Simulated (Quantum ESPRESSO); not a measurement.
# ordered Ga(1-x)Al(x)P in the cubic cell: a series in the share x of Al, part 3 of 5

Wanted: a table for ordered Ga(1-x)Al(x)P in the cubic cell against the share x of Al, and what can be fitted to it.

Quantum ESPRESSO 7.5; plane-wave DFT, LDA, GBRV ultrasoft pseudopotentials.

So far. Step 2 (Relaxing cell and ions, 0):  The last row is no step: it is a fresh SCF in the final cell with a new plane-wave basis, +2 meV from the row before.

### 4. Complex bands with pwcond.x, 0

Level of this step: complex band structure by pwcond; plane-wave DFT, LDA, GBRV ultrasoft pseudopotentials (Quantum ESPRESSO).

pwcond with ikind = 0 solves for the decaying states at each energy.

Input file m0.cbs.in:

```
&inputcond
  outdir = './out'
  prefixl = 'm0.scf'
  band_file = 'm0.cbs'
  ikind = 0
  ewind = 4.0
  epsproj = 1e-05
  nz1 = 7
  energy0 = 3.5
  denergy = -0.1
/
3
  0.00000000 0.00000000 1.00000000
  0.50000000 0.00000000 1.00000000
  0.50000000 0.50000000 1.00000000
46
```

Command:

```sh
OMP_NUM_THREADS=1 mpirun -n 4 pwcond.x -in m0.cbs.in > m0.cbs.out
```

What it wrote:

```text
[banner, memory and clock lines left out]
Program PWCOND v.7.5 starts

          URL

     ./out/m0.scf.save/

     IMPORTANT: XC functional enforced from input :
     Exchange-correlation= PZ
                           (   1   1   0   0   0   0   0)
     Any further DFT definition will be discarded
     Please, verify this is what you really want

     Check: negative core charge=   -0.000001
     Reading collected, re-writing distributed wavefunctions

===== INPUT FILE containing the left lead =====

     GEOMETRY:

     lattice parameter (alat)  =      10.1861  a.u.
     the volume                =    1056.8747 (a.u.)^3
     the cross section         =     103.7566 (a.u.)^2
     l of the unit cell        =       1.0000 (alat)
     number of atoms/cell      =            8
     number of atomic types    =            2

     crystal axes: (cart. coord. in units of alat)
               a(1) = (  1.0000  0.0000  0.0000 )
               a(2) = (  0.0000  1.0000  0.0000 )
               a(3) = (  0.0000  0.0000  1.0000 )

   Cartesian axes

     site n.     atom                  positions (alat units)
          1        Ga     tau(  1)=(  0.0000  0.0000  1.0000  )
          2        Ga     tau(  2)=(  0.5000  0.5000  1.0000  )
          3        Ga     tau(  3)=(  0.5000  0.0000  0.5000  )
          4        Ga     tau(  4)=(  0.0000  0.5000  0.5000  )
          5        P      tau(  5)=(  0.2500  0.2500  0.2500  )
          6        P      tau(  6)=(  0.7500  0.7500  0.2500  )
          7        P      tau(  7)=(  0.7500  0.2500  0.7500  )
          8        P      tau(  8)=(  0.2500  0.7500  0.7500  )

     nr1s                      =           45
     nr2s                      =           45
     nr3s                      =           45
     nr1sx                     =           45
     nr2sx                     =           45
     nr3sx                     =           45
     nr1                       =           45
     nr2                       =           45
     nr3                       =           45
     nr1x                      =           45
     nr2x                      =           45
     nr3x                      =           45

 _______________________________
  Radii of nonlocal spheres:

     type       ibeta     ang. mom.          radius (alat units)
       Ga         1         0                    0.1789
       Ga         2         0                    0.1789
       Ga         3         1                    0.1789
       Ga         4         1                    0.1789
       Ga         5         2                    0.1789
       Ga         6         2                    0.1789
       P          1         0                    0.1477
       P          2         0                    0.1477
       P          3         1                    0.1477
       P          4         1                    0.1477
       P          5         2                    0.1477
       P          6         2                    0.1477
----- General information -----

----- Complex band structure calculation -----

     nrx                       =           45
     nry                       =           45
     nz1                       =            7

     energy0               =         3.5E+00
     denergy               =        -1.0E-01
     nenergy               =         46
     ecut2d                =         4.0E+01
     ewind                 =         4.0E+00
     epsproj               =         1.0E-05

     number of k_|| points=    3
                       cryst. coord.
        k(    1) = (   0.0000000   0.0000000), wk =   0.3333333
        k(    2) = (   0.5000000   0.0000000), wk =   0.3333333
        k(    3) = (   0.5000000   0.5000000), wk =   0.3333333
----- Information about left lead -----

     nocros                   =           36
     noins                    =          108
     norb                     =          180
     norbf                    =          180
     nrz                      =           45

      iorb      type   ibeta   ang. mom.   m       position (alat)
        1        1       1        0        1   taunew(   1)=(  0.0000  0.0000  0.0000)
        2        1       2        0        1   taunew(   2)=(  0.0000  0.0000  0.0000)
        3        1       3        1        1   taunew(   3)=(  0.0000  0.0000  0.0000)
        4        1       3        1        2   taunew(   4)=(  0.0000  0.0000  0.0000)
        5        1       3        1        3   taunew(   5)=(  0.0000  0.0000  0.0000)
        6        1       4        1        1   taunew(   6)=(  0.0000  0.0000  0.0000)
        7        1       4        1        2   taunew(   7)=(  0.0000  0.0000  0.0000)
        8        1       4        1        3   taunew(   8)=(  0.0000  0.0000  0.0000)
        9        1       5        2        1   taunew(   9)=(  0.0000  0.0000  0.0000)
       10        1       5        2        2   taunew(  10)=(  0.0000  0.0000  0.0000)
       11        1       5        2        3   taunew(  11)=(  0.0000  0.0000  0.0000)
       12        1       5        2        4   taunew(  12)=(  0.0000  0.0000  0.0000)
       13        1       5        2        5   taunew(  13)=(  0.0000  0.0000  0.0000)
       14        1       6        2        1   taunew(  14)=(  0.0000  0.0000  0.0000)
       15        1       6        2        2   taunew(  15)=(  0.0000  0.0000  0.0000)
       16        1       6        2        3   taunew(  16)=(  0.0000  0.0000  0.0000)
       17        1       6        2        4   taunew(  17)=(  0.0000  0.0000  0.0000)
       18        1       6        2        5   taunew(  18)=(  0.0000  0.0000  0.0000)
       19        1       1        0        1   taunew(  19)=(  0.5000  0.5000  0.0000)
       20        1       2        0        1   taunew(  20)=(  0.5000  0.5000  0.0000)
       21        1       3        1        1   taunew(  21)=(  0.5000  0.5000  0.0000)
       22        1       3        1        2   taunew(  22)=(  0.5000  0.5000  0.0000)
       23        1       3        1        3   taunew(  23)=(  0.5000  0.5000  0.0000)
       24        1       4        1        1   taunew(  24)=(  0.5000  0.5000  0.0000)
       25        1       4        1        2   taunew(  25)=(  0.5000  0.5000  0.0000)
       26        1       4        1        3   taunew(  26)=(  0.5000  0.5000  0.0000)
       27        1       5        2        1   taunew(  27)=(  0.5000  0.5000  0.0000)
       28        1       5        2        2   taunew(  28)=(  0.5000  0.5000  0.0000)
       29        1       5        2        3   taunew(  29)=(  0.5000  0.5000  0.0000)
       30        1       5        2        4   taunew(  30)=(  0.5000  0.5000  0.0000)
[...]
116        2       4        1        3   taunew( 116)=(  0.7500  0.2500  0.7500)
      117        2       5        2        1   taunew( 117)=(  0.7500  0.2500  0.7500)
      118        2       5        2        2   taunew( 118)=(  0.7500  0.2500  0.7500)
      119        2       5        2        3   taunew( 119)=(  0.7500  0.2500  0.7500)
      120        2       5        2        4   taunew( 120)=(  0.7500  0.2500  0.7500)
      121        2       5        2        5   taunew( 121)=(  0.7500  0.2500  0.7500)
      122        2       6        2        1   taunew( 122)=(  0.7500  0.2500  0.7500)
      123        2       6        2        2   taunew( 123)=(  0.7500  0.2500  0.7500)
      124        2       6        2        3   taunew( 124)=(  0.7500  0.2500  0.7500)
      125        2       6        2        4   taunew( 125)=(  0.7500  0.2500  0.7500)
      126        2       6        2        5   taunew( 126)=(  0.7500  0.2500  0.7500)
      127        2       1        0        1   taunew( 127)=(  0.2500  0.7500  0.7500)
      128        2       2        0        1   taunew( 128)=(  0.2500  0.7500  0.7500)
      129        2       3        1        1   taunew( 129)=(  0.2500  0.7500  0.7500)
      130        2       3        1        2   taunew( 130)=(  0.2500  0.7500  0.7500)
      131        2       3        1        3   taunew( 131)=(  0.2500  0.7500  0.7500)
      132        2       4        1        1   taunew( 132)=(  0.2500  0.7500  0.7500)
      133        2       4        1        2   taunew( 133)=(  0.2500  0.7500  0.7500)
      134        2       4        1        3   taunew( 134)=(  0.2500  0.7500  0.7500)
      135        2       5        2        1   taunew( 135)=(  0.2500  0.7500  0.7500)
      136        2       5        2        2   taunew( 136)=(  0.2500  0.7500  0.7500)
      137        2       5        2        3   taunew( 137)=(  0.2500  0.7500  0.7500)
      138        2       5        2        4   taunew( 138)=(  0.2500  0.7500  0.7500)
      139        2       5        2        5   taunew( 139)=(  0.2500  0.7500  0.7500)
      140        2       6        2        1   taunew( 140)=(  0.2500  0.7500  0.7500)
      141        2       6        2        2   taunew( 141)=(  0.2500  0.7500  0.7500)
      142        2       6        2        3   taunew( 142)=(  0.2500  0.7500  0.7500)
      143        2       6        2        4   taunew( 143)=(  0.2500  0.7500  0.7500)
      144        2       6        2        5   taunew( 144)=(  0.2500  0.7500  0.7500)
      145        1       1        0        1   taunew( 145)=(  0.0000  0.0000  1.0000)
      146        1       2        0        1   taunew( 146)=(  0.0000  0.0000  1.0000)
      147        1       3        1        1   taunew( 147)=(  0.0000  0.0000  1.0000)
      148        1       3        1        2   taunew( 148)=(  0.0000  0.0000  1.0000)
      149        1       3        1        3   taunew( 149)=(  0.0000  0.0000  1.0000)
      150        1       4        1        1   taunew( 150)=(  0.0000  0.0000  1.0000)
      151        1       4        1        2   taunew( 151)=(  0.0000  0.0000  1.0000)
      152        1       4        1        3   taunew( 152)=(  0.0000  0.0000  1.0000)
      153        1       5        2        1   taunew( 153)=(  0.0000  0.0000  1.0000)
      154        1       5        2        2   taunew( 154)=(  0.0000  0.0000  1.0000)
      155        1       5        2        3   taunew( 155)=(  0.0000  0.0000  1.0000)
      156        1       5        2        4   taunew( 156)=(  0.0000  0.0000  1.0000)
      157        1       5        2        5   taunew( 157)=(  0.0000  0.0000  1.0000)
      158        1       6        2        1   taunew( 158)=(  0.0000  0.0000  1.0000)
      159        1       6        2        2   taunew( 159)=(  0.0000  0.0000  1.0000)
      160        1       6        2        3   taunew( 160)=(  0.0000  0.0000  1.0000)
      161        1       6        2        4   taunew( 161)=(  0.0000  0.0000  1.0000)
      162        1       6        2        5   taunew( 162)=(  0.0000  0.0000  1.0000)
      163        1       1        0        1   taunew( 163)=(  0.5000  0.5000  1.0000)
      164        1       2        0        1   taunew( 164)=(  0.5000  0.5000  1.0000)
      165        1       3        1        1   taunew( 165)=(  0.5000  0.5000  1.0000)
      166        1       3        1        2   taunew( 166)=(  0.5000  0.5000  1.0000)
      167        1       3        1        3   taunew( 167)=(  0.5000  0.5000  1.0000)
      168        1       4        1        1   taunew( 168)=(  0.5000  0.5000  1.0000)
      169        1       4        1        2   taunew( 169)=(  0.5000  0.5000  1.0000)
      170        1       4        1        3   taunew( 170)=(  0.5000  0.5000  1.0000)
      171        1       5        2        1   taunew( 171)=(  0.5000  0.5000  1.0000)
      172        1       5        2        2   taunew( 172)=(  0.5000  0.5000  1.0000)
      173        1       5        2        3   taunew( 173)=(  0.5000  0.5000  1.0000)
      174        1       5        2        4   taunew( 174)=(  0.5000  0.5000  1.0000)
      175        1       5        2        5   taunew( 175)=(  0.5000  0.5000  1.0000)
      176        1       6        2        1   taunew( 176)=(  0.5000  0.5000  1.0000)
      177        1       6        2        2   taunew( 177)=(  0.5000  0.5000  1.0000)
      178        1       6        2        3   taunew( 178)=(  0.5000  0.5000  1.0000)
      179        1       6        2        4   taunew( 179)=(  0.5000  0.5000  1.0000)
      180        1       6        2        5   taunew( 180)=(  0.5000  0.5000  1.0000)
 ngper, shell number =          333          46
 ngper, n2d =          333         333
---  E-Ef =    3.5000000  k =    0.0000000   0.0000000
---  ie =          1  ik =          1
 Nchannels of the left tip =            7
 Right moving states:
   k1(2pi/a)   k2(2pi/a)   E-Ef (eV)
  -0.1526943  -0.0000000   3.5000000
   0.2616370   0.0000000   3.5000000
   0.3264042   0.0000000   3.5000000
   0.3264094   0.0000000   3.5000000
   0.3504555   0.0000000   3.5000000
   0.3504555   0.0000000   3.5000000
   0.4706646   0.0000000   3.5000000
 Left moving states:
   k1(2pi/a)   k2(2pi/a)   E-Ef (eV)
   0.1526943  -0.0000000   3.5000000
  -0.2616370   0.0000000   3.5000000
  -0.3264042   0.0000000   3.5000000
  -0.3264094  -0.0000000   3.5000000
  -0.3504555   0.0000000   3.5000000
  -0.3504555   0.0000000   3.5000000
  -0.4706646   0.0000000   3.5000000

---  E-Ef =    3.4000000  k =    0.0000000   0.0000000
---  ie =          2  ik =          1
 Nchannels of the left tip =            7
 Right moving states:
   k1(2pi/a)   k2(2pi/a)   E-Ef (eV)
  -0.1894096  -0.0000000   3.4000000
   0.2360868   0.0000000   3.4000000
   0.3156750   0.0000000   3.4000000
   0.3156802   0.0000000   3.4000000
   0.3398441   0.0000000   3.4000000
   0.3398441   0.0000000   3.4000000
   0.4512343   0.0000000   3.4000000
 Left moving states:
   k1(2pi/a)   k2(2pi/a)   E-Ef (eV)
   0.1894096  -0.0000000   3.4000000
  -0.2360868   0.0000000   3.4000000
  -0.3156750   0.0000000   3.4000000
  -0.3156802  -0.0000000   3.4000000
  -0.3398441   0.0000000   3.4000000
  -0.3398441   0.0000000   3.4000000
  -0.4512343   0.0000000   3.4000000
[... further energies and points left out ...]
---  E-Ef =   -0.9000000  k =    0.5000000   0.5000000
---  ie =         45  ik =          3
 Nchannels of the left tip =            0
 Right moving states:
   k1(2pi/a)   k2(2pi/a)   E-Ef (eV)
 Left moving states:
   k1(2pi/a)   k2(2pi/a)   E-Ef (eV)

---  E-Ef =   -1.0000000  k =    0.5000000   0.5000000
---  ie =         46  ik =          3
 Nchannels of the left tip =            0
 Right moving states:
   k1(2pi/a)   k2(2pi/a)   E-Ef (eV)
 Left moving states:
   k1(2pi/a)   k2(2pi/a)   E-Ef (eV)

Note: The following floating-point exceptions are signalling: IEEE_UNDERFLOW_FLAG
Note: The following floating-point exceptions are signalling: IEEE_UNDERFLOW_FLAG
Note: The following floating-point exceptions are signalling: IEEE_UNDERFLOW_FLAG
Note: The following floating-point exceptions are signalling: IEEE_UNDERFLOW_FLAG
```

It took 22 min on 4 MPI ranks of Arm Neoverse V2, shared host; peak memory 0.66 GiB.

K across = (0, 0) in the cell's reciprocal vectors; values within 0.0025 1/Å of each other count once, columns are sorted by size at each energy, a dash where no further value was kept. Table of Im kz of the slowest decaying states by energy, zero at the highest filled level of the SCF mesh:

```tsv
energy (eV)	decay 1 (Å⁻¹)	decay 2 (Å⁻¹)	decay 3 (Å⁻¹)
-1.00	0.295	0.764	1.58
-0.80	0.293	0.731	1.56
-0.70	0.291	0.294	0.714
-0.50	0.285	0.291	0.679
-0.40	0.282	0.288	0.66
-0.20	0.273	0.282	0.623
-0.10	0.268	0.277	0.603
0.00	0.007	0.262	0.273
0.10	0.053	0.095	0.256
0.20	0.072	0.132	0.249
0.40	0.096	0.179	0.232
0.60	0.109	0.21	0.232
0.70	0.113	0.201	0.222
0.90	0.117	0.174	0.202
1.00	0.117	0.159	0.189
1.20	0.113	0.118	0.16
1.30	0.09	0.108	0.142
1.50	0.069	0.093	0.27
1.60	0.051	0.084	0.272
1.80	0.047	0.273	1.37
1.90	0.272	1.37	1.62
2.10	0.268	1.35	1.60
2.30	0.262	1.33	1.57
2.40	0.257	1.33	1.56
2.60	0.246	1.31	1.54
2.70	0.239	1.30	1.53
2.90	0.223	1.29	1.51
3.00	0.028	0.213	1.28
3.20	0.045	0.188	1.26
3.30	0.034	0.173	1.25
3.50	0.136	1.24	1.44
```

K across = (1/2, 0) in the cell's reciprocal vectors; values within 0.0025 1/Å of each other count once, columns are sorted by size at each energy, a dash where no further value was kept. The Im kz of the slowest decaying states by energy, zero at the highest filled level of the SCF mesh:

```tsv
energy (eV)	decay 1 (Å⁻¹)	decay 2 (Å⁻¹)	decay 3 (Å⁻¹)
-1.00	0.136	0.212	0.713
-0.90	0.171	0.22	0.7
-0.80	0.198	0.226	0.687
-0.60	0.237	0.663	1.33
-0.50	0.24	0.253	0.652
-0.40	0.243	0.266	0.641
-0.30	0.245	0.278	0.63
-0.10	0.247	0.295	0.61
0.00	0.247	0.302	0.6
0.10	0.246	0.308	0.59
0.20	0.245	0.313	0.581
0.30	0.243	0.317	0.572
0.50	0.237	0.322	0.554
0.60	0.232	0.323	0.545
0.70	0.228	0.323	0.536
0.80	0.222	0.323	0.527
0.90	0.216	0.322	0.519
1.10	0.201	0.318	0.501
1.20	0.192	0.315	0.492
1.30	0.182	0.311	0.483
1.40	0.171	0.307	0.474
1.60	0.143	0.296	0.455
1.70	0.126	0.29	0.445
1.80	0.105	0.282	0.435
1.90	0.076	0.274	0.425
2.00	0.02	0.265	0.414
2.20	0.244	0.391	0.975
2.30	0.232	0.379	0.96
2.40	0.219	0.367	0.944
2.50	0.203	0.354	0.929
2.60	0.186	0.34	0.913
2.80	0.14	0.309	0.88
2.90	0.109	0.292	0.863
3.00	0.059	0.274	0.846
3.10	0.254	0.828	1.34
3.30	0.205	0.792	1.32
3.40	0.174	0.772	1.31
3.50	0.135	0.753	1.30
```

K across = (1/2, 1/2) in the cell's reciprocal vectors; values within 0.0025 1/Å of each other count once, columns are sorted by size at each energy, a dash where no further value was kept. The Im kz of the slowest decaying states by energy, zero at the highest filled level of the SCF mesh:

```tsv
energy (eV)	decay 1 (Å⁻¹)	decay 2 (Å⁻¹)	decay 3 (Å⁻¹)
-1.00	0.088	0.401	1.07
-0.80	0.123	0.502	1.04
-0.70	0.135	0.532	1.03
-0.50	0.154	0.574	1.00
-0.40	0.161	0.588	0.991
-0.20	0.171	0.609	0.965
-0.10	0.174	0.617	0.951
0.00	0.177	0.623	0.938
0.10	0.179	0.627	0.925
0.20	0.18	0.631	0.911
0.40	0.178	0.635	0.883
0.60	0.173	0.635	0.855
0.70	0.169	0.634	0.841
0.90	0.158	0.631	0.812
1.00	0.15	0.628	0.796
1.20	0.129	0.621	0.766
1.30	0.114	0.617	0.75
1.50	0.069	0.608	0.718
1.60	0.602	0.701	1.71
1.80	0.59	0.666	1.70
1.90	0.583	0.648	1.69
2.10	0.568	0.61	1.67
2.30	0.552	0.569	1.66
2.40	0.543	0.547	1.65
2.60	0.499	0.523	1.63
2.70	0.472	0.513	1.62
2.90	0.408	0.491	1.60
3.00	0.367	0.479	1.59
3.20	0.221	0.453	1.58
3.30	0.234	0.439	1.57
3.50	0.24	0.408	1.55
```

(Part 3 of 5 ends here.)

[Logs are printed without paths, hosts, clocks, repeated set-up lines and the standing remarks that a program may print on its own settings, such as how far it seeks lower states.]

[Hosts, paths, dates, database ids (printed as entryN), source tags and the programs' standing remarks are cut or masked in the printed files.]

[Maps of the electrostatic potential energy from the unnamed code leave out the sawtooth potential of an applied field or a dipole correction, so their vacuum need not be flat; planar profiles and work functions include it.]
